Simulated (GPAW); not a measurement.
## 2H-TiI2 monolayer: dipole along the normal against field, fitted and tested on a withheld row

System: 2H-TiI2 monolayer, 2 I and 1 Ti in the cell. Cell as run: a = 3.765, b = 3.765, c = 17.629 Å, angles 90.0, 90.0, 120.0°, 3 atoms. From the study “Screening of a field by 2H-TiI2 monolayer”.

Method: GPAW, PAW setups; layer in a repeated cell with vacuum, relaxation of atoms and in-plane cell; induced dipole against applied field (GPAW 26.7.0). Settings shared by all rows: cutoff 400 eV. The levels nearest the Fermi level on the mesh lie 0.678 eV apart, so the slab is gapped there: the smearing puts the Fermi level inside the gap, and from either face the ionisation energy is the work function plus 0.29 eV. Both are Kohn-Sham levels on the mesh, and semilocal gaps are too small, so the affinity tends to come out too large and the ionisation energy too small. The layer's cell and atoms come from the relaxation; spin-orbit coupling and temperature are left out.

Results; the value marked ? is withheld:

```
field (V/Å)  dipole along the normal (e·Å)
       -0.2                        -0.0801
       -0.1                        -0.0401
      -0.05                        -0.0200
          0                        -0.0001
       0.05                         0.0200
        0.1                              ?
        0.2                         0.0801
        0.3                         0.1203
```

Q: Choose a law, fit it, and give the withheld dipole along the normal (field = 0.1 V/Å).

**Law.** In a weak field the induced dipole is proportional to the field, so the points should lie on a straight line whose intercept is the permanent dipole. In symbols, p = c0 + c1 F, with dipole along the normal in e·Å.

**Fit.** Least squares on 7 rows: the means are 0.0285714 for F and 0.0114429 for the value; the sums about the means are Sxx = 0.179286 and Sxy = 0.0718514. So c1 = Sxy/Sxx = 0.400765 and c0 = 0.0114429 − c1 × 0.0285714 = -7.5697e-6.

```csv
field (V/Å),computed,fit,computed − fit
-0.2,-0.0801,-0.08016,0.00006
-0.1,-0.0401,-0.04008,-0.00002
-0.05,-0.0200,-0.02005,0.00005
0,-0.0001,-0.00001,-0.00009
0.05,0.0200,0.02003,-0.00003
0.2,0.0801,0.08015,-0.00005
0.3,0.1203,0.12022,0.00008
```

The slope, 0.401 e Å²/V, is the response of the cell; times 14.40 eV Å it is a polarisability volume α of 5.77 Å³. Over the cell's area of 12.28 Å², 4πα/A = 5.91 Å, which in a slab model is d (1 − 1/ε).

**Prediction.** At field = 0.1 V/Å the law predicts 0.04007 e·Å. The computed value is 0.0401 e·Å, within one unit of its last digit of the prediction. The row lies between fitted rows, so this is an interpolation. The miss is of the size of the rounding of the printed values.

Measured cost of this study's runs, whether or not they are used above (GPAW, whole script, PBE, TiI2, 3 atoms, k-mesh 9×9, cutoff 400 eV): 8 runs, 13 to 40 s each, on 1 thread of Intel Xeon Platinum 8581C at 2.30GHz (Emerald Rapids), shared host.

[Logs are printed without paths, hosts, clocks, repeated set-up lines and the standing remarks that a program may print on its own settings, such as how far it seeks lower states.]

[Hosts, paths, dates, database ids (printed as entryN), source tags and the programs' standing remarks are cut or masked in the printed files.]
